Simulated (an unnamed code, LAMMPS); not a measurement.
# Glassy 83P2O5-8BaO-8K2O (mol %) (75 atoms): cost and accuracy of settings, part 2 of 3

Aim: see how far forces, energy, pressure and gap of glassy 83P2O5-8BaO-8K2O (mol %) (75 atoms) move when the settings change, and what each change costs. A setting counts as converged where the r.m.s. difference of forces stays under 1 % of the r.m.s. force.

unnamed code; Kohn-Sham DFT, PBE, PAW (set soft_2), plane waves.

The cell: 20 P, 1 Ba, 2 K and 52 O. The quench rate of 20 K/ps far exceeds what a furnace or splat quench reaches. The network of bonds at the start is that of the classical potential that made the cell. The Brillouin zone is sampled at Γ only, in a cell whose shortest periodic width is 10 Å. The levels lack spin–orbit coupling.

So far. Step 4 (Own harder PAW set (930 eV)): Forces differ from the reference by 9.0 meV/Å r.m.s., 0.61 % of their size; the pressure by -0.034 GPa and the gap by -0.011 eV. It took 1.7 min and 13 cycles; the reference's time can't be set against it, since the two runs asked for unlike analyses.

## Step 5: Functional PBEsol

PBEsol restores the gradient expansion of exchange for slowly varying densities and usually gives shorter bonds in solids than PBE.

This step: Kohn-Sham DFT, PBEsol, PAW (set soft_2), plane waves (unnamed code).

Input file input.yaml:

```yaml
crystal:
  lattice:
    - [10.26485, 0.0, 0.0]
    - [0.0, 10.26485, 0.0]
    - [0.0, 0.0, 10.26485]
  atoms:
    [... the 75 atom lines of step 3 ...]
kpoints:
  mp_grid: { grid: [1, 1, 1] }
hamiltonian:
  xc: pbesol
scf:
  occupations: { method: fermi_dirac, width: 0.025 }
output:
  forces: true
  stress: true
  populations: true
  dos:
    method: { smearing: { sigma: 0.08 } }
    de: 0.1
    projected: { site_lists: { Ba: [Ba], K: [K], O: [O], P: [P] } }
  eigenvalues: true
```

Command:

```sh
dft run input.yaml --threads 4 --pin off --max-ram 8192MiB --backend cpu --events-out ev --progress --plain --runs-dir out
```

Numbers of over 12 decimals in the logs are rounded to 6 here.

The log of the run:

```text
[...]
Crystal: 75 atoms, lattice volume = 1081.578 Å³
Basis set: ecut = 420 eV, 21247 PW (Γ), exchange–correlation on 144×144×144 points (8 copies of the dense FFT grid, shifted against one another)
Bands: 295, of which v1, the nominal top of the filled ones, is band 220 counted from 1 (219 counted from 0)
Symmetry: 1 space group operations
[...]
k-points: 1
[...]
SCF iter   1: F=—  HF=-52871.838047 eV  |F-HF|=—  |Δ(HF+E_count)|=         —  Δρ=1.06e-2  dr2=1.03e0  ethr=1.77e-3  ⟨swp⟩=8.0  Hψ=1676  notcnv=0  defer=51
[...]
SCF iter   9: F=—  HF=-52871.542638 eV  |F-HF|=—  |Δ(HF+E_count)|=   2.01e-6  Δρ=7.44e-6  dr2=5.78e-7  ethr=5.21e-10  ⟨swp⟩=3.0  Hψ=524  notcnv=0  defer=70
SCF iter  10: F=-52871.542639 eV  HF=-52871.542638 eV  |F-HF|=6.41e-8  |Δ(HF+E_count)|=   3.23e-7  Δρ=2.23e-6  dr2=6.13e-8  ethr=2.27e-11  ⟨swp⟩=19.0  Hψ=2416  notcnv=0
SCF 1 converged in 10 iterations: F = -52871.542639 eV  dr2 = 6.13e-8
[...]
SCF converged after 10 iterations
Free energy (F): -52871.542639 eV
[...]
Internal energy: -52871.542639 eV  (E = F + TS)
E sigma→0 (E₀):  -52871.542639 eV
Fermi energy:    4.785223 eV
[...]
Σ components = -52871.542639   (vs F -52871.542639, Δ=0.00e0)
--- Forces (eV/Å), atoms counted from 1 ---
  atom   1  P      0.06009949    -0.38450787    -3.59968552
  atom   2  P     -0.46355701    -2.35893407     0.71562327
  atom   3  P     -3.73568670    -0.30191732    -1.94820604
  atom   4  P     -0.22810840     6.02727866     1.19226528
[...]
atom  75  O      0.74442511    -0.12491752    -0.41172138
  max |Σ_I F_I| component: 1.71e-4 eV/Å
--- Stress (GPa, compression-positive) ---
       -1.105415      -0.949533      -0.535004
       -0.949534       1.026083      -0.217928
       -0.535002      -0.217929      -0.412408
  P = ⅓ Tr σ = -0.1639 GPa (-1.639 kbar)
--- Band table (eV) ---
[...]
--- Löwdin populations: 75 sites ---
  site symbol       q [e]
     0      P      2.8500
     1      P      2.7506
     2      P      2.8083
[...]
74      O      6.8336
  spilling = 0.018024 (of n_electrons = 440.000000)
```

Run time: 28 s. Hardware: 4 threads of Arm Neoverse N1, shared host; peak memory 1.3 GiB; 1.7 min of CPU time.

Forces differ from the reference by 87 meV/Å r.m.s., 5.9 % of their size; the pressure by -2.7 GPa and the gap by +0.011 eV.

## Step 6: Functional HSE06

HSE06 mixes in a quarter of exact exchange at short range, which counters self-interaction, at a higher cost.

This step: Kohn-Sham DFT, HSE06, PAW (set soft_2), plane waves (unnamed code).

input.yaml, the sections that differ from step 5:

```yaml
hamiltonian:
  xc: hse06
output:
  forces: true
  stress: true
  populations: intrinsic
  dos:
    method: { smearing: { sigma: 0.15 } }
    de: 0.1
    projected: { site_lists: { Ba: [Ba], K: [K], O: [O], P: [P] } }
  eigenvalues: true
# crystal, kpoints, scf: as in step 5
```

The log of the run:

```text
Warning: output.stress: scf.convergence.dr2_threshold = 1e-7 eV (the SCF's general default) is looser than the 1.6e-9 eV advised for a printed stress (1e-10 eV for each atom of the cell: 75, of which 16 are counted). What an SCF threshold leaves in a stress goes as its square root, and in the free energy as the threshold itself, and one threshold admits the most on a small cell: [...]
Warning: output.stress: scf.exx.energy_threshold = 1e-6 eV is looser than the 1.6e-7 eV advised for a stress under a hybrid functional (1e-8 eV for each atom of the cell: 75, of which 16 are counted). Every SCF of the exchange loop can meet its threshold on dr2 while the loop round them stops early: [...]
exact exchange: scf.exx.singularity resolves to wigner_seitz, which cuts the screened interaction at the faces of the exchange supercell's Wigner-Seitz cell, so that each pair interacts once, at the shortest of its separations (the periodic images that this leaves out come, [...]
[...]
Crystal: 75 atoms, lattice volume = 1081.578 Å³
Basis set: ecut = 420 eV, 21247 PW (Γ), exchange–correlation on 144×144×144 points (8 copies of the dense FFT grid, shifted against one another)
Bands: 295, of which v1, the nominal top of the filled ones, is band 220 counted from 1 (219 counted from 0)
Symmetry: 1 space group operations
[...]
k-points: 1
[...]
SCF iter   1: F=—  HF=-53655.081098 eV  |F-HF|=—  |Δ(HF+E_count)|=         —  Δρ=5.47e-3  dr2=4.42e-1  ethr=1.77e-3  ⟨swp⟩=14.0  Hψ=2149  notcnv=0  reapply=1
[...]
SCF iter   4: F=—  HF=-53654.988003 eV  |F-HF|=—  |Δ(HF+E_count)|=   1.68e-3  Δρ=6.83e-4  dr2=3.20e-3  ethr=3.27e-6  ⟨swp⟩=6.0  Hψ=713  notcnv=0  defer=6
SCF iter   5: F=-53654.988322 eV  HF=-53654.988260 eV  |F-HF|=6.26e-5  |Δ(HF+E_count)|=   2.56e-4  Δρ=2.24e-4  dr2=2.60e-4  ethr=7.27e-7  ⟨swp⟩=6.0  Hψ=655  notcnv=0  defer=6
SCF 1 stopped early in 5 iterations: F = -53654.988322 eV  dr2 = 2.60e-4
[...]
Exchange kernel: α = 0.2500, screened, ω = 0.2079 Å⁻¹, Wigner–Seitz truncation, v(0) = 918.2341 eV·Å³, q-mesh 1×1×1, nearest image of the exchange supercell L = 10.26 Å, pair-density grid 50×50×50, without the augmentation charges, whose exchange is taken in its separable form (sized by the pseudopotential files, [...]
Frozen-core exchange: fock
SCF iter   1: F=—  HF=-53664.278719 eV  |F-HF|=—  |Δ(HF+E_count)|=         —  Δρ=8.18e-3  dr2=7.46e-1  ethr=5.92e-7  ⟨swp⟩=20.0  Hψ=1841  notcnv=0
[...]
SCF iter   6: F=—  HF=-53664.176634 eV  |F-HF|=—  |Δ(HF+E_count)|=   9.00e-4  Δρ=1.89e-4  dr2=5.02e-4  ethr=5.92e-7  ⟨swp⟩=5.0  Hψ=695  notcnv=0  defer=1
SCF iter   7: F=-53664.176525 eV  HF=-53664.176532 eV  |F-HF|=7.16e-6  |Δ(HF+E_count)|=   1.02e-4  Δρ=4.14e-5  dr2=1.28e-5  ethr=8.18e-8  ⟨swp⟩=4.0  Hψ=616  notcnv=0
SCF 2 stopped early in 7 iterations: F = -53664.176525 eV  dr2 = 1.28e-5
  Residual-converged pass: ⟨swp⟩=5.0  Hψ=938  notcnv=0  max |occ|·‖R‖ = 5.6e-6 eV (tolerance 6.7e-6 eV)  dr2=1.34e-5  dr2_onsite=7.28e-7  max |Δocc| = 0.0e0
[...]
hybrid outer 1: dexx = +1.876e-1 eV, tail = 1.74e-4 eV
[...]
Frozen-core exchange: fock
SCF iter   1: F=—  HF=-53664.174283 eV  |F-HF|=—  |Δ(HF+E_count)|=         —  Δρ=4.02e-5  dr2=8.59e-6  ethr=1.97e-7  ⟨swp⟩=16.0  Hψ=1039  notcnv=0
[...]
SCF iter   5: F=-53664.174283 eV  HF=-53664.174283 eV  |F-HF|=5.01e-9  |Δ(HF+E_count)|=   9.42e-9  Δρ=9.55e-7  dr2=1.09e-8  ethr=5.38e-12  ⟨swp⟩=5.0  Hψ=784  notcnv=0  defer=11
SCF 3 converged in 5 iterations: F = -53664.174283 eV  dr2 = 1.09e-8
[...]
hybrid outer 2: dexx = +2.908e-6 eV, tail = 4.69e-8 eV, Δε = 1.93e-3 eV (about 3.29e-5 eV left of the loop's levels), ΔF = 1.09e-2 eV/Å (tail 8.45e-4)
hybrid SCF converged: 2 outer / 12 inner (+5 warm-up), last move |dexx| = 2.91e-6 eV, tail = 4.69e-8 eV
Stability not checked: this state was not tested for a lower state beside it, because the functional holds exact exchange (a hybrid, or Hartree-Fock), whose exchange loop this test does not read (fock_operator; see scf.lower_state_search)
Free energy (F): -53664.174283 eV
Frozen-core exchange: fock
[...]
Internal energy: -53664.174283 eV  (E = F + TS)
E sigma→0 (E₀):  -53664.174283 eV
Fermi energy:    4.577334 eV
[...]
Σ components = -53664.174283   (vs F -53664.174283, Δ=7.28e-12)
--- Forces (eV/Å), atoms counted from 1 ---
  atom   1  P      0.08655852    -0.46347353    -3.67489803
  atom   2  P     -0.67197488    -2.59263332     0.83251142
  atom   3  P     -3.93834622    -0.28454316    -2.07488805
  atom   4  P     -0.22799229     6.35056391     1.36952858
[...]
atom  75  O      1.40725300    -0.56385735    -0.30986917
  max |Σ_I F_I| component: 2.22e-4 eV/Å
--- Stress (GPa, compression-positive) ---
       -4.209595      -0.880186      -0.529098
       -0.880187      -2.074006      -0.156159
       -0.529095      -0.156161      -3.546734
  P = ⅓ Tr σ = -3.2768 GPa (-32.768 kbar)
--- Band table (eV) ---
[...]
--- intrinsic populations: 75 sites ---
  site symbol       q [e]
     0      P      2.7885
     1      P      2.6921
     2      P      2.7448
[...]
74      O      7.0196
  spilling = -0.000000 (of n_electrons = 440.000000)
```

The job ended after 6.4 min (4 threads; peak memory 2.9 GiB; 23 min of CPU time).

The program notes that the exchange threshold is loose for the stress and the SCF threshold is loose for the stress.

Forces differ from the reference by 351 meV/Å r.m.s., 24 % of their size; the pressure by -5.9 GPa and the gap by +1.8 eV. It took 6.4 min and 17 cycles; the reference's time can't be set against it, since the two runs asked for unlike analyses.

Numbers from this run:

| Property | Result |
| --- | --- |
| free energy | -53664.1743 eV |
| free energy per atom | -715.5223 eV/atom |
| SCF cycles | 17 |
| pressure | -3.277 GPa |
| r.m.s. force component | 1.559 eV/Å |
| longest force | 6.501 eV/Å |
| Fermi energy | 4.577 eV |
| gap (highest filled to lowest empty level) | 3.48 eV |

Length of the force by element:

```
element  coordination  atoms  mean length of the force (eV/Å)  spread  least   most
     Ba           all      1                            0.934       0  0.934  0.934
      K           all      2                            0.712   0.417  0.295   1.13
      O           all     52                             1.92   0.776  0.368   4.33
      P           all     20                             3.77    1.35   1.67   6.50
```

Intrinsic-atomic-orbital charges by element:

```csv
element,coordination,atoms,mean charge (e),spread,least,most
Ba,all,1,1.86,0,1.86,1.86
K,all,2,0.825,0.0113,0.813,0.836
O,all,52,-0.94,0.0633,-1.09,-0.862
P,all,20,2.27,0.0339,2.21,2.33
```

States in the cell by windows of 1 eV, zero at the Fermi level; the larger projections on atomic orbitals stand beside the total:

```csv
from (eV),to (eV),total,O p,P p,O s
-14,-13,15.4,10.7,3.8,0.3
-13,-12,7.9,5.5,2.1,0.1
-12,-11,2.7,1.9,0.4,0.2
-11,-10,6.0,4.6,0.6,0.5
-10,-9,26.3,21.5,2.2,1.9
-9,-8,33.9,28.5,2.2,2.0
-8,-7,39.7,34.6,1.7,1.9
-7,-6,35.5,31.6,1.2,1.6
-6,-5,34.2,31.0,1.2,0.9
-5,-4,35.9,33.0,1.4,0.5
-4,-3,29.3,27.4,1.0,0.2
-3,-2,9.9,9.4,0.2,0.0
-2,-1,3.2,3.0,0.1,0.0
-1,1,0.0,0.0,0.0,0.0
1,2,2.0,0.3,0.2,0.4
2,3,2.0,0.2,0.3,0.4
3,4,11.1,0.9,1.5,1.2
4,5,15.0,1.3,3.1,1.6
```

Between -26 and -14 eV lie 124 more states.

The stored curve holds about 403 of the 440 electrons; the rest, give or take the few that broadening carries across the Fermi level, lie in deeper levels below its range.

The levels nearest the highest filled one (over half full), pooled over k-points and spins:

| level less the highest filled one (eV) | occupation |
| --- | --- |
| -1.04 | 2 |
| -0.911 | 2 |
| -0.464 | 2 |
| -0.392 | 2 |
| -0.221 | 2 |
| 0 | 2 |
| 3.48 | 0 |
| 4.41 | 0 |
| 5.04 | 0 |
| 5.13 | 0 |
| 5.33 | 0 |
| 5.59 | 0 |

## Step 7: Cutoff 250 eV

A lower cutoff means fewer plane waves; the question is what that does to the forces. It goes from 420 to 250 eV.

This step: Kohn-Sham DFT, PBE, PAW (set soft_2), plane waves (unnamed code).

Changes to input.yaml since step 6:

```diff
@@ -10,3 +10,3 @@
 hamiltonian:
-  xc: hse06
+  xc: pbe
 scf:
@@ -16,3 +16,3 @@
   stress: true
-  populations: intrinsic
+  populations: true
   dos:
@@ -22 +22,3 @@
   eigenvalues: true
+basis:
+  ecutwfc: "250 eV"
```

The log of the run:

```text
Warning: basis.ecutwfc = 250 eV is below the records' recommended 420 eV, and the density's cutoff is lower with it unless basis.ecutrho_ratio is high enough to keep the records' density cutoff: compare with a run at a higher cutoff
[...]
Crystal: 75 atoms, lattice volume = 1081.578 Å³
Basis set: ecut = 250 eV, 9771 PW (Γ), exchange–correlation on 108×108×108 points (8 copies of the dense FFT grid, shifted against one another)
Bands: 295, of which v1, the nominal top of the filled ones, is band 220 counted from 1 (219 counted from 0)
Symmetry: 1 space group operations
[...]
k-points: 1
[...]
SCF iter   1: F=—  HF=-53556.713337 eV  |F-HF|=—  |Δ(HF+E_count)|=         —  Δρ=5.01e-2  dr2=8.27e0  ethr=1.77e-3  ⟨swp⟩=9.0  Hψ=1633  notcnv=0  defer=37
[...]
SCF iter  11: F=-53554.676862 eV  HF=-53554.676862 eV  |F-HF|=6.99e-9  |Δ(HF+E_count)|=   3.83e-8  Δρ=1.67e-6  dr2=3.21e-8  ethr=2.27e-11  ⟨swp⟩=20.0  Hψ=2174  notcnv=0
SCF 1 converged in 11 iterations: F = -53554.676862 eV  dr2 = 3.21e-8
[...]
SCF converged after 11 iterations
Free energy (F): -53554.676862 eV
[...]
Internal energy: -53554.676862 eV  (E = F + TS)
E sigma→0 (E₀):  -53554.676862 eV
Fermi energy:    4.873125 eV
[...]
--- Forces (eV/Å), atoms counted from 1 ---
  atom   1  P      0.38731715    -0.49344320    -3.62113948
  atom   2  P     -0.81753671    -2.64418492     0.75656140
  atom   3  P     -3.79172174    -0.33243665    -1.99613863
  atom   4  P     -0.30399418     6.04622439     1.05444489
  atom   5  P      1.87415629    -2.72833388     4.63231870
  atom   6  P      2.78930737    -0.19252937     0.91819949
  atom   7  P      2.31486201     2.40884366    -2.59408994
  atom   8  P      2.84181257    -0.88814950     0.41008653
  atom   9  P     -0.72265312    -1.39497440    -2.32533790
  atom  10  P     -1.79979264    -1.59075961     1.12786116
  atom  11  P      2.35134490     2.78851056    -1.49106554
  atom  12  P      1.16935967     1.43719193    -1.25040979
  atom  13  P     -0.06142953     1.80042422     3.97311875
  atom  14  P      0.46708360    -1.17580539    -0.93616831
[...]
atom  74  O      0.61167164    -0.31686679     0.17591290
  atom  75  O      0.26399790     0.17445804    -0.44231115
  max |Σ_I F_I| component: 2.64e-4 eV/Å
--- Stress (GPa, compression-positive) ---
        5.177042      -0.822652      -0.505616
       -0.822653       7.286159      -0.233653
       -0.505612      -0.233655       6.081497
  P = ⅓ Tr σ = 6.1816 GPa (61.816 kbar)
--- Band table (eV) ---
[...]
--- Löwdin populations: 75 sites ---
  site symbol       q [e]
     0      P      2.7949
     1      P      2.6930
     2      P      2.7510
[...]
74      O      6.8644
  spilling = 0.016409 (of n_electrons = 440.000000)
```

Run time: 18 s. Hardware: 4 threads; peak memory 0.76 GiB; 55 s of CPU time.

The program notes that the cutoff lies under the one recommended for these potentials.

Forces differ from the reference by 236 meV/Å r.m.s., 16 % of their size, far over a tolerance of 1 %; the energy by +1336 meV/atom, the pressure by +3.6 GPa and the gap by -0.024 eV. The setting is coarser than the default on purpose.

## Step 8: Dispersion D3(BJ)+ATM

Semilocal functionals miss long-range dispersion, so a term for it is added. Such a term doesn't depend on the density, so the levels stay.

This step: Kohn-Sham DFT, PBE+D3(BJ) with three-body term, PAW (set soft_2), plane waves (unnamed code).

input.yaml, the sections that differ from step 7:

```yaml
hamiltonian:
  xc: pbe
  dispersion: d3bjatm
output:
  forces: true
  stress: true
  populations: intrinsic
  dos:
    method: { smearing: { sigma: 0.1 } }
    de: 0.1
    projected: { site_lists: { Ba: [Ba], K: [K], O: [O], P: [P] } }
  eigenvalues: true
# crystal, kpoints, scf: as in step 7
# basis: removed
```

The log of the run:

```text
[...]
Crystal: 75 atoms, lattice volume = 1081.578 Å³
Basis set: ecut = 420 eV, 21247 PW (Γ), exchange–correlation on 144×144×144 points (8 copies of the dense FFT grid, shifted against one another)
Bands: 295, of which v1, the nominal top of the filled ones, is band 220 counted from 1 (219 counted from 0)
Symmetry: 1 space group operations
[...]
k-points: 1
[...]
SCF iter   1: F=—  HF=-53664.514328 eV  |F-HF|=—  |Δ(HF+E_count)|=         —  Δρ=5.20e-3  dr2=4.08e-1  ethr=1.77e-3  ⟨swp⟩=8.0  Hψ=1676  notcnv=0  defer=51
[...]
SCF iter   9: F=—  HF=-53664.401001 eV  |F-HF|=—  |Δ(HF+E_count)|=   6.74e-7  Δρ=4.43e-6  dr2=2.08e-7  ethr=3.65e-10  ⟨swp⟩=3.0  Hψ=430  notcnv=0  defer=70
SCF iter  10: F=-53664.401001 eV  HF=-53664.401001 eV  |F-HF|=4.91e-8  |Δ(HF+E_count)|=   6.31e-8  Δρ=2.95e-6  dr2=7.99e-8  ethr=2.27e-11  ⟨swp⟩=22.0  Hψ=2380  notcnv=0
SCF 1 converged in 10 iterations: F = -53664.401001 eV  dr2 = 7.99e-8
[...]
SCF converged after 10 iterations
Free energy (F): -53664.401001 eV
[...]
Internal energy: -53664.401001 eV  (E = F + TS)
E sigma→0 (E₀):  -53664.401001 eV
Fermi energy:    4.876701 eV
[...]
Σ components = -53664.401001   (vs F -53664.401001, Δ=0.00e0)
--- Forces (eV/Å), atoms counted from 1 ---
  atom   1  P      0.09271524    -0.36604529    -3.61816947
  atom   2  P     -0.48092657    -2.38797316     0.73554106
  atom   3  P     -3.74642547    -0.31166585    -1.95798347
  atom   4  P     -0.27362492     6.08236037     1.14021726
[...]
atom  75  O      0.55288246    -0.00045366    -0.43981983
  max |Σ_I F_I| component: 9.13e-5 eV/Å
--- Stress (GPa, compression-positive) ---
        0.196289      -0.980425      -0.540024
       -0.980426       2.324895      -0.229823
       -0.540021      -0.229825       0.926858
  P = ⅓ Tr σ = 1.1493 GPa (11.493 kbar)
--- Band table (eV) ---
[...]
--- intrinsic populations: 75 sites ---
  site symbol       q [e]
     0      P      2.8602
     1      P      2.7636
     2      P      2.8170
[...]
74      O      6.9930
  spilling = -0.000000 (of n_electrons = 440.000000)
```

Elapsed: 31 s, on 4 threads; peak memory 1.3 GiB.

Forces differ from the reference by 13 meV/Å r.m.s., 0.90 % of their size; the pressure by -1.4 GPa.

## Step 9: Cutoff 500 eV

The basis is enlarged, to see how much basis error the reference still holds. It goes from 420 to 500 eV.

This step: Kohn-Sham DFT, PBE, PAW (set soft_2), plane waves (unnamed code).

input.yaml, the sections that differ from step 8:

```yaml
hamiltonian:
  xc: pbe
output:
  forces: true
  stress: true
  populations: true
  dos:
    method: { smearing: { sigma: 0.08 } }
    de: 0.1
    projected: { site_lists: { Ba: [Ba], K: [K], O: [O], P: [P] } }
  eigenvalues: true
basis:
  ecutwfc: "500 eV"
# crystal, kpoints, scf: as in step 8
```

The log of the run:

```text
[...]
Crystal: 75 atoms, lattice volume = 1081.578 Å³
Basis set: ecut = 500 eV, 27609 PW (Γ), exchange–correlation on 150×150×150 points (8 copies of the dense FFT grid, shifted against one another)
Bands: 295, of which v1, the nominal top of the filled ones, is band 220 counted from 1 (219 counted from 0)
Symmetry: 1 space group operations
[...]
k-points: 1
[...]
SCF iter   1: F=—  HF=-53655.238845 eV  |F-HF|=—  |Δ(HF+E_count)|=         —  Δρ=5.29e-3  dr2=4.11e-1  ethr=1.77e-3  ⟨swp⟩=8.0  Hψ=1676  notcnv=0  defer=51
[...]
SCF iter   9: F=—  HF=-53655.118753 eV  |F-HF|=—  |Δ(HF+E_count)|=   7.10e-7  Δρ=4.42e-6  dr2=2.06e-7  ethr=3.06e-10  ⟨swp⟩=3.0  Hψ=495  notcnv=0  defer=70
SCF iter  10: F=-53655.118753 eV  HF=-53655.118753 eV  |F-HF|=4.32e-8  |Δ(HF+E_count)|=   5.73e-8  Δρ=2.85e-6  dr2=7.38e-8  ethr=2.27e-11  ⟨swp⟩=21.0  Hψ=2292  notcnv=0
SCF 1 converged in 10 iterations: F = -53655.118753 eV  dr2 = 7.38e-8
[...]
SCF converged after 10 iterations
Free energy (F): -53655.118753 eV
[...]
Internal energy: -53655.118753 eV  (E = F + TS)
E sigma→0 (E₀):  -53655.118753 eV
Fermi energy:    4.877520 eV
[...]
Σ components = -53655.118753   (vs F -53655.118753, Δ=0.00e0)
--- Forces (eV/Å), atoms counted from 1 ---
  atom   1  P      0.09020204    -0.40134632    -3.63995507
  atom   2  P     -0.45619676    -2.35900969     0.73236589
  atom   3  P     -3.73499715    -0.32907086    -1.95331676
  atom   4  P     -0.23319294     6.05821656     1.13887731
[...]
atom  75  O      0.54248578     0.01382594    -0.44531648
  max |Σ_I F_I| component: 1.19e-4 eV/Å
--- Stress (GPa, compression-positive) ---
        1.628404      -0.962272      -0.529038
       -0.962273       3.770520      -0.227636
       -0.529035      -0.227638       2.391091
  P = ⅓ Tr σ = 2.5967 GPa (25.967 kbar)
--- Band table (eV) ---
[...]
--- Löwdin populations: 75 sites ---
  site symbol       q [e]
     0      P      2.8282
     1      P      2.7286
     2      P      2.7860
[...]
74      O      6.8423
  spilling = 0.017833 (of n_electrons = 440.000000)
```

Wall time 36 s (4 threads); peak memory 1.5 GiB.

Forces differ from the reference by 0.99 meV/Å r.m.s., 0.067 % of their size, well within a tolerance of 1 %; the energy by -3.5 meV/atom.

(Continued in part 3 of 3.)

[Logs are printed without paths, hosts, clocks, repeated set-up lines and the standing remarks that a program may print on its own settings, such as how far it seeks lower states.]

[Hosts, paths, dates, database ids (printed as entryN), source tags and the programs' standing remarks are cut or masked in the printed files.]
